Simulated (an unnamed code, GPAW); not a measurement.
# 1T-MnI2 monolayer: dipole along the normal against field, fitted and tested on a withheld row

System: 1T-MnI2 monolayer, 2 I and 1 Mn in the cell. Cell as run: a = 4.156, b = 4.156, c = 21.305 Å, angles 90.0, 90.0, 120.0°, 3 atoms.

Method: unnamed-code plane waves; layer without images along its normal, relaxation of atoms and in-plane cell; induced dipole against applied field (GPAW 26.7.0 and the unnamed code). Settings shared by all rows: cutoff 400 eV. The levels nearest the Fermi level on the mesh lie 1.19 eV apart, so the slab is gapped there: the smearing puts the Fermi level inside the gap, and from either face the ionisation energy is the work function plus 0.58 eV. Both are Kohn-Sham levels on the mesh, and semilocal gaps are too small, so the affinity tends to come out too large and the ionisation energy too small. One magnetic start was tried; another order may lie lower. The layer's cell and atoms come from the relaxation; spin-orbit coupling and temperature are left out.

Computed values, one withheld:

```tsv
field (V/Å)	dipole along the normal (e·Å)
-0.2	-0.0883
-0.1	-0.0441
-0.05	-0.0221
0	?
0.05	0.0221
0.1	0.0441
0.2	0.0883
0.3	0.1324
```

What dipole along the normal should the row at field = 0 V/Å hold? Fit a suitable law to the other rows.

**Law.** In a weak field the induced dipole is proportional to the field, so the points should lie on a straight line whose intercept is the permanent dipole. In symbols, p = c0 + c1 F, with dipole along the normal in e·Å.

**Fit.** Least squares on 7 rows: the means are 0.0428571 for F and 0.0189143 for the value; the sums about the means are Sxx = 0.182143 and Sxy = 0.0803957. So c1 = Sxy/Sxx = 0.441388 and c0 = 0.0189143 − c1 × 0.0428571 = -2.3529e-6.

```tsv
field (V/Å)	computed	fit	computed − fit
-0.2	-0.0883	-0.08828	-0.00002
-0.1	-0.0441	-0.04414	0.00004
-0.05	-0.0221	-0.02207	-0.00003
0.05	0.0221	0.02207	0.00003
0.1	0.0441	0.04414	-0.00004
0.2	0.0883	0.08828	0.00002
0.3	0.1324	0.13241	-0.00001
```

The slope, 0.441 e Å²/V, is the response of the cell; times 14.40 eV Å it is a polarisability volume α of 6.36 Å³. Over the cell's area of 14.96 Å², 4πα/A = 5.34 Å, which in a slab model is d (1 − 1/ε).

**Prediction.** At field = 0 V/Å the law predicts 0.00000 e·Å. The computed value is 0.0002 e·Å, 0.00020 above the prediction. The row lies between fitted rows, so this is an interpolation. The miss is 6.8 times the rms residual of the fit, 0.00003.

Wall times in the study that this comes from, which may hold more runs than are used here (GPAW, whole script, PBE, spin-polarised, MnI2, 3 atoms, k-mesh 9×9, cutoff 400 eV): 8 runs, 48 s to 4.2 min each, on 1 thread of Intel Xeon Platinum 8488C (Sapphire Rapids), shared host.

[Logs are printed without paths, hosts, clocks, repeated set-up lines and the standing remarks that a program may print on its own settings, such as how far it seeks lower states.]

[Hosts, paths, dates, database ids (printed as entryN), source tags and the programs' standing remarks are cut or masked in the printed files.]
